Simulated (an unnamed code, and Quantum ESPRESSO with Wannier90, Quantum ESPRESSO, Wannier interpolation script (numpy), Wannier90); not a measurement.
# 1 ML V on Ta(001), 1 substrate layers in the unnamed code and in Quantum ESPRESSO with Wannier90

The same cell of 1 ML V on Ta(001), 1 substrate layers goes through two programs. Which numbers are robust?

Method: PBE, plane waves, spinors with spin–orbit coupling; Wannier interpolation on the unnamed code's states, and Quantum ESPRESSO with Wannier90.

This is a report of a sequence of runs, with most program output left out.

## (1) The structure

The cell holds 2 atoms: 1 Ta and 1 V. Cell: a = 3.303 Å, b = 3.303 Å, c = 15.490 Å, α = 90.0°, β = 90.0°, γ = 90.0°. pseudomorphic film on a typed substrate lattice, hard-sphere layer spacings, unrelaxed, 14 A of vacuum. Vacuum lies along c.

Structure file:

```cif
data_structure
_symmetry_space_group_name_H-M 'P 1'
_symmetry_Int_Tables_number 1
_cell_length_a 3.3026
_cell_length_b 3.3026
_cell_length_c 15.4899
_cell_angle_alpha 90.000
_cell_angle_beta 90.000
_cell_angle_gamma 90.000
_cell_volume 168.95
loop_
_atom_site_label
_atom_site_type_symbol
_atom_site_fract_x
_atom_site_fract_y
_atom_site_fract_z
_atom_site_occupancy
Ta1 Ta 0.00000 0.00000 0.45191 1
V2 V 0.50000 0.50000 0.54809 1
```

 

## (2) The state with spin–orbit coupling, the unnamed code

Anomalous and spin Hall currents need spin–orbit coupling here, so the states are spinors from the start. The run fixes the density and the energy scale for the windows of the Wannier step. With the coupling on, the direction of the moments lowers the symmetry and decides which components may be finite. A path through the zone is solved too, as a test for the model.

Starting order: parallel moments, majority spin along (0.00, 0.00, 1.00).

The input, input.yaml:

```yaml
crystal:
  lattice:
    - [3.30256, 0.0, 0.0]
    - [0.0, 3.30256, 0.0]
    - [0.0, 0.0, 15.489875]
  atoms:
    - { symbol: Ta, position: [0.0, 0.0, 0.451908] }
    - { symbol: V, position: [0.5, 0.5, 0.548092], spin: 1.5, spin_axis: [0.0, 0.0, 1.0] }
kpoints:
  mp_grid: { grid: [6, 6, 1] }
  band_path:
    path: [[0.0, 0.0, 0.0], [0.0, 0.5, 0.0], [0.5, 0.5, 0.0], [0.0, 0.0, 0.0]]
    npoints: 15
scf:
  occupations: { method: fermi_dirac, width: 0.05 }
  n_extra_bands: 28
  max_iter: 120
  lower_state_search: "off"
hamiltonian:
  xc: pbe
  pseudopotentials: { kind: nc_fr }
magnetization:
  noncollinear: true
  spin_orbit: true
basis:
  ecutwfc: 910.0
output:
  write_bands: true
  eigenvalues: true
checkpoint:
  write: ck
```

Started as:

```console
$ dft run input.yaml --threads 4 --pin off --max-ram 9216MiB --backend cpu --events-out ev --progress --plain --runs-dir out
```

It took 48 s on 4 threads of Intel Xeon Platinum 8375C at 2.90GHz (Ice Lake), shared host; peak memory 2.1 GiB.

Numbers from this step:

- Fermi energy: 0.4694 eV
- magnetization: 1.584 μB

The run ends ferromagnetic, in the typed pattern.

The cutoff lies under the one recommended for these potentials, to save time; total energies need not be converged at it.

## (3) Wannier functions

The dense sums are done on a tight-binding model made from this coarse mesh. The frozen window covers the Fermi energy, where the model has to be best; the outer window reaches high to give the trial orbitals states to project on.

Trial orbitals: Ta 6s, Ta 6p, Ta 5d, V 4s, V 4p and V 3d (36 spinor functions). The windows are counted from the Fermi energy of the run before: outer to 38.0 eV above it, frozen to 3.0 eV.

input.yaml, the sections that differ from step 2:

```yaml
kpoints:
  mp_grid: { grid: [6, 6, 1] }
checkpoint:
  read: ck
  post_process_only: true
output:
  wannier:
    kmesh: [4, 4, 1]
    projections:
      - { species: Ta, l: s, shell: 6 }
      - { species: Ta, l: p, shell: 6 }
      - { species: Ta, l: d, shell: 5 }
      - { species: V, l: s, shell: 4 }
      - { species: V, l: p, shell: 4 }
      - { species: V, l: d, shell: 3 }
    seedname: w
    disentanglement: { window: [-5.14, 38.47], frozen_window: [-5.14, 3.47] }
# crystal, scf, hamiltonian, magnetization, basis: as in step 2
```

Wall time 2.2 min (4 threads); peak memory 5.1 GiB.

The run warns that some states missed the solver's threshold; the test on the path below shows whether that reached the model.

The run wrote the overlaps, projections and energies for the next step.

## (4) Sums over the zone

The Berry curvature peaks sharply where spin–orbit coupling splits states near the Fermi energy, so the sum is repeated on finer meshes, and a temperature smooths the occupation step.

A script picks the subspace from the projections, lowers the spread by a short descent, and takes spin and orbital operators from the orthonormalised projections. Pairs of states closer than 0.02 eV are damped in the spin and orbital sums (the key broadening serves the optics alone). Meshes are rounded to multiples of the Wannier mesh, and the results are averaged over the point group, which imposes its zeros and equalities. The tops of the windows are set anew from the energies on the Wannier mesh. The cell holds 15.5 Å along the normal, vacuum included. Logs give S/cm of that cell; tables and results give the sheet's conductance, and components with a current or field along the normal have no meaning. The axis is that of the majority spin, which the programs print as a positive magnetization.

The input, berry.in:

```
seed = w
model = projections
fermi_energy = 0.46935
temperature = 200
threads = 4
electrons = 10
moments = -0.000 -0.000 -0.300  0.000 0.000 1.799
meshes = 48 48 1  104 104 1  160 160 1
reduce_mesh = true
outer_window = -5.14 38.38
frozen_window = -5.14 3.47
subspace_iterations = 15
spread_steps = 150
start = atomic
broadening = 0.05
plane = -0.5 -0.5 -0.0  1 0 0  0 1 0
plane_points = 61
node_window = 0.2
node_mesh = 14
tight_binding_limit = true
bands_file = bands.tsv
path = 0 0 0  0 0.5 0  0.5 0.5 0  0 0 0
check_window = 1.5
```

Started as:

```console
$ python berry.py berry.in
```

Run time: 14 s. Hardware: 4 threads; peak memory 0.42 GiB.

Counting electrons on the dense mesh moves the Fermi energy by +26 meV from the typed one; the mesh and smearing of the self-consistent run and the miss of the model all enter. All sums of the script use the moved value.

The model follows the run's bands within 1.5 eV of the Fermi energy to 24 meV r.m.s. and 128 meV at worst, inside the 50 and 400 meV that were set as limits.

On the meshes from coarse to fine the Hall conductance at 200 K reads -0.502, -0.442 and -0.437 e²/h. The last step changes it by about 1 %.

On the meshes from coarse to fine the spin Hall component z:xy at 200 K reads -0.120, -0.108 and -0.106 (hbar/e) e²/h. The value is small, and the last step changes it by about 0.002.

T = 200 K, mesh [160, 160, 1]. The anomalous Hall conductivity, xy by shift of the Fermi energy, zero at the neutral filling:

shift of the Fermi energy (eV), anomalous Hall conductivity, xy (e²/h) and a bar from the least value:
```
    -1.50      -0.02 ##############
    -1.40      -0.91 ########
    -1.30      -0.48 ###########
    -1.20       0.13 ###############
    -1.10      -0.82 #########
    -1.00      -2.28 
    -0.90      -0.90 ########
    -0.80      -1.97 ##
    -0.65       0.57 #################
    -0.55       0.60 ##################
    -0.45       1.26 ######################
    -0.35       1.24 ######################
    -0.25      -0.91 ########
    -0.15      -1.04 ########
    -0.05      -0.93 ########
     0.00      -0.44 ###########
     0.05      -0.14 #############
     0.15       0.14 ###############
     0.25       0.69 ##################
     0.35      -0.08 #############
     0.45      -1.21 #######
     0.55      -0.86 #########
     0.65       1.21 #####################
     0.80       2.50 #############################
     0.90       2.62 ##############################
     1.00       2.19 ###########################
     1.10       1.51 #######################
     1.20       0.66 ##################
     1.30      -0.72 ##########
     1.40       0.32 ################
     1.50       0.56 #################
```

T = 200 K, mesh [160, 160, 1]. Spin Hall conductivity, z:xy against shift of the Fermi energy, zero at the neutral filling:

```tsv
shift of the Fermi energy (eV)	spin Hall conductivity, z:xy ((hbar/e) e²/h)
-1.50	0.122
-1.35	-0.164
-1.20	0.16
-1.05	0.339
-0.95	0.799
-0.80	0.827
-0.65	0.539
-0.50	-0.381
-0.35	-0.535
-0.20	0.498
-0.05	0.091
0.00	-0.106
0.05	-0.12
0.20	-0.142
0.35	-0.098
0.50	0.136
0.65	0
0.80	0.015
0.95	-0.612
1.05	0.743
1.20	0.241
1.35	-0.481
1.50	-0.02
```

## (5) Self-consistent run, Quantum ESPRESSO

The second program starts from the same cell and the same pattern of moments (typed as fractions of the valence charge, somewhat larger).

Starting order: parallel moments, majority spin along (0.00, 0.00, 1.00).

The input, scf.in:

```
&control
  calculation = 'scf', prefix = 'w', outdir = './tmp', pseudo_dir = './pseudo'
/
&system
  ibrav = 0, nat = 2, ntyp = 2
  ecutwfc = 71
  occupations = 'smearing', smearing = 'fd', degauss = 0.003675
  nbnd = 55
  noncolin = .true., lspinorb = .true.
  starting_magnetization(2) = 0.173, angle1(2) = 0.0000, angle2(2) = 0.0000
/
&electrons
  conv_thr = 1e-09, mixing_beta = 0.4, mixing_mode = 'plain', electron_maxstep = 100
/
CELL_PARAMETERS angstrom
 3.30256000 0.00000000 0.00000000
 0.00000000 3.30256000 0.00000000
 0.00000000 0.00000000 15.48987500
ATOMIC_SPECIES
 Ta 1.0 Ta.upf
 V 1.0 V.upf
ATOMIC_POSITIONS crystal
 Ta 0.00000000 0.00000000 0.45190800
 V 0.50000000 0.50000000 0.54809200
K_POINTS automatic
 6 6 1 0 0 0
```

Started as:

```console
$ OMP_NUM_THREADS=1 mpirun -n 4 pw.x -nk 4 -in scf.in > scf.out
```

Read from the output:

```
Fermi energy           : 0.4701 eV
magnetization          : 0, 0, 1.58 μB
absolute magnetization : 3.11 μB
```

The run ends ferromagnetic, in the typed pattern.

## (6) Non-self-consistent run

This interface needs every point of a uniform mesh, without symmetry, and many empty states for the outer window.

The input, nscf.in:

```
&control
  calculation = 'nscf', prefix = 'w', outdir = './tmp', pseudo_dir = './pseudo', verbosity = 'low'
/
&system
  ibrav = 0, nat = 2, ntyp = 2
  ecutwfc = 71
  occupations = 'smearing', smearing = 'fd', degauss = 0.003675
  nbnd = 176
  noncolin = .true., lspinorb = .true.
  starting_magnetization(2) = 0.173, angle1(2) = 0.0000, angle2(2) = 0.0000
  nosym = .true., noinv = .true.
/
&electrons
  conv_thr = 1e-09, mixing_beta = 0.4, mixing_mode = 'plain', electron_maxstep = 100, diago_full_acc = .true.
/
CELL_PARAMETERS angstrom
 3.30256000 0.00000000 0.00000000
 0.00000000 3.30256000 0.00000000
 0.00000000 0.00000000 15.48987500
ATOMIC_SPECIES
 Ta 1.0 Ta.upf
 V 1.0 V.upf
ATOMIC_POSITIONS crystal
 Ta 0.00000000 0.00000000 0.45190800
 V 0.50000000 0.50000000 0.54809200
K_POINTS crystal
16
 0.0000000000 0.0000000000 0.0000000000 0.06250000
 0.0000000000 0.2500000000 0.0000000000 0.06250000
 0.0000000000 0.5000000000 0.0000000000 0.06250000
 ... (the rest of the uniform mesh)
```

Started as:

```console
$ OMP_NUM_THREADS=1 mpirun -n 4 pw.x -nk 4 -in nscf.in > nscf.out
```

## (7) The interface to Wannier90

Overlaps between neighbouring points give spreads and the position operator; the spin matrices serve the spin current.

The input, pw2wan.in:

```
&inputpp
  outdir = './tmp', prefix = 'w', seedname = 'w'
  write_mmn = .true., write_amn = .true., write_spn = .true., spn_formatted = .true.
/
```

Started as:

```console
$ OMP_NUM_THREADS=1 mpirun -n 4 pw2wannier90.x -in pw2wan.in > pw2wannier90.out
```

## (8) Wannier90

The subspace is chosen for smoothness across the zone with the frozen states kept; with no localisation steps the functions are the projections of the trial orbitals on that subspace.

The input, w.win:

```
num_wann = 36
num_bands = 160
exclude_bands = 1-16
dis_win_max = 31.55
dis_froz_max = 3.47
dis_num_iter = 40
dis_conv_tol = 1e-7
dis_mix_ratio = 0.8
num_iter = 0
conv_tol = 1e-6
conv_window = 4
num_print_cycles = 50
guiding_centres = true
spinors = true
spn_formatted = true
write_u_matrices = true
begin projections
f=0.000000,0.000000,0.451908:s;p;d
f=0.500000,0.500000,0.548092:s;p;d
end projections
begin unit_cell_cart
ang
 3.30256000 0.00000000 0.00000000
 0.00000000 3.30256000 0.00000000
 0.00000000 0.00000000 15.48987500
end unit_cell_cart
begin atoms_frac
Ta 0.00000000 0.00000000 0.45190800
V 0.50000000 0.50000000 0.54809200
end atoms_frac
mp_grid = 4 4 1
begin kpoints
 0.0000000000 0.0000000000 0.0000000000
 0.0000000000 0.2500000000 0.0000000000
 0.0000000000 0.5000000000 0.0000000000
 ... (the rest of the uniform mesh)
end kpoints
```

Started as:

```console
$ OMP_NUM_THREADS=1 mpirun -n 4 wannier90.x w > wannier90.out
```

Wannier90's subspace iteration was stopped at its cap, which is common practice; the check of the interpolation is the first test of the model.

Numbers from this step:

| Property | Result |
| --- | --- |
| gauge-invariant spread | 37.62 Å² |
| diagonal spread | 0.1226 Å² |
| off-diagonal spread | 27.16 Å² |
| total spread | 64.91 Å² |

Interpolated by postw90 (geninterp) along a path through the zone, the model misses the run's bands near the Fermi energy by 24 meV r.m.s. (141 meV at most).

## (9) Interpolation on dense meshes

The same sums are made on Wannier90's model.

A script takes Wannier90's subspace and gauge as they are, with no iterations of its own, and reads the exact spin matrices. Pairs of states closer than 0.02 eV are damped in the spin and orbital sums (the key broadening serves the optics alone). Meshes are rounded to multiples of the Wannier mesh, and the results are averaged over the point group, which imposes its zeros and equalities. The key l_leaves_out drops the listed p shells from the orbital operator. The cell holds 15.5 Å along the normal, vacuum included. Logs give S/cm of that cell; tables and results give the sheet's conductance, and components with a current or field along the normal have no meaning. The axis is that of the majority spin, which the programs print as a positive magnetization.

The input, berry.in:

```
seed = w
model = wannier90
reduce_mesh = true
fermi_energy = 0.47013
temperature = 200
threads = 4
electrons = 10
moments = -0.000 -0.000 -0.369  0.000 -0.000 1.981
meshes = 48 48 1  104 104 1  160 160 1
outer_window = -5.19 31.55
frozen_window = -5.19 3.47
l_leaves_out = 2 5  # p shells of the metals
broadening = 0.05
plane = -0.5 -0.5 -0.0  1 0 0  0 1 0
plane_points = 61
node_window = 0.2
node_mesh = 14
```

Started as:

```console
$ python berry.py berry.in
```

Run time: 9.1 s. Hardware: 4 threads; peak memory 0.24 GiB; 24 s of CPU time.

Counting electrons on the dense mesh moves the Fermi energy by +37 meV from the typed one; the mesh and smearing of the self-consistent run and the miss of the model all enter. All sums of the script use the moved value.

The model follows the run's bands within 1.5 eV of the Fermi energy to 24 meV r.m.s. and 141 meV at worst, inside the 50 and 400 meV that were set as limits.

On the meshes from coarse to fine the Hall conductance at 200 K reads -0.519, -0.443 and -0.459 e²/h. The last step changes it by about 4 %.

On the meshes from coarse to fine the spin Hall component z:xy at 200 K reads -0.201, -0.184 and -0.190 (hbar/e) e²/h. The last step changes it by about 3 %, so at the Fermi energy the sum has settled for this model.

## (10) Side by side

Potentials: norm-conserving in the unnamed code, norm-conserving in Quantum ESPRESSO (the same PseudoDojo files). Cutoffs 910 and 966 eV, self-consistent meshes 6×6×1 and 6×6×1, smearing 0.05 and 0.05 eV.

```tsv
quantity	unnamed code	Quantum ESPRESSO
Hall conductivity, xy (e²/h)	-0.437	-0.459
spin Hall conductivity ((hbar/e) e²/h)	-0.106	-0.19
miss along the path near the Fermi energy, r.m.s. (eV)	0.02391	0.0238
```

The runs together. The anomalous Hall conductivity by shift of the Fermi energy, zero at the neutral filling:

```tsv
shift of the Fermi energy (eV)	unnamed code (e²/h)	Quantum ESPRESSO (e²/h)
-1.50	-0.016	-0.074
-1.35	-1.27	-0.954
-1.20	0.126	0.024
-1.05	-1.65	-1.08
-0.95	-1.61	-2.38
-0.80	-1.97	-2.38
-0.65	0.573	0.443
-0.50	1.11	0.903
-0.35	1.24	1.06
-0.20	-1.59	-1.35
-0.05	-0.925	-0.593
0.00	-0.437	-0.459
0.05	-0.14	-0.354
0.20	0.319	0.451
0.35	-0.078	-0.547
0.50	-1.06	-1.10
0.65	1.21	1.33
0.80	2.50	2.44
0.95	2.49	2.53
1.05	2.19	2.09
1.20	0.661	0.225
1.35	-0.481	-0.154
1.50	0.558	0.112
```

## (11) By hand

The log gives -114.9 S/cm for a cell 15.49 Å high. A sheet's conductance is that value times the height: -114.9 S/cm × 15.49×10⁻⁸ cm = -1.779×10⁻⁵ S. One quantum is e²/h = 3.874×10⁻⁵ S, so the sheet carries -0.459 e²/h, whatever the vacuum.

## (12) What came out

| Quantity | Value |
| --- | --- |
| Hall conductivity, xy, the unnamed code | -0.437 e²/h |
| Hall conductivity, xy, Quantum ESPRESSO | -0.459 e²/h |
| spin Hall conductivity, the unnamed code | -0.106 (hbar/e) e²/h |
| spin Hall conductivity, Quantum ESPRESSO | -0.19 (hbar/e) e²/h |

The Hall conductivities, -0.437 and -0.459, differ by 4.8 % of the larger. The spin Hall conductivities, -0.106 and -0.19, differ by 44 % of the larger, more than the last mesh step of either sum. The cause can lie in the models or in the self-consistent states themselves; these runs don't tell which. A shift of the Fermi energy by ±0.1 eV moves the largest component of the unnamed-code model between -1.20 and 0.012 e²/h, so doping, disorder or another functional can change it much. The curve is so steep there that the model's miss of 24 meV alone stands for about 0.19 e²/h. Leaving out the off-diagonal position elements (the tight-binding limit) moves the Hall vector by 2.5 %. Over the scan the two curves (xy) lie furthest apart at a shift of -0.90 eV (-0.903 against -3.07), which is 71 % of the larger curve's peak. Both models are summed by one script on like meshes, so this tests the states and the Wannier functions, not the sum. The spin operators differ too: projected for the unnamed code, exact for Quantum ESPRESSO. The self-consistent runs give net moments of 1.58 and 1.58 μB a cell. In the results only the spin Hall component with the spin along the moments is given; where spin–orbit splittings are small, it also hangs on the damping of close pairs (0.02 eV here). Only the intrinsic part is computed; wherever there are carriers, scattering adds side-jump and skew parts of either sign. The typed magnetic state was kept; it was not shown to be the lowest, and a real sample may order otherwise. The atoms were not relaxed.

[Logs and program files are shortened in this print: banners, set-up blocks, solver, clock and traceback lines can be left out without a mark of their own.]

[Logs are printed without paths, hosts, clocks, repeated set-up lines and the standing remarks that a program may print on its own settings, such as how far it seeks lower states.]

[Hosts, paths, dates, database ids (printed as entryN), source tags and the programs' standing remarks are cut or masked in the printed files.]

[Where a cell is said to come from a database of computed structures, the database is the Materials Project.]

[Lattice constants of own cells that a recipe calls measured were typed without a cited source.]

[This study's Quantum ESPRESSO runs used version 7.5.]
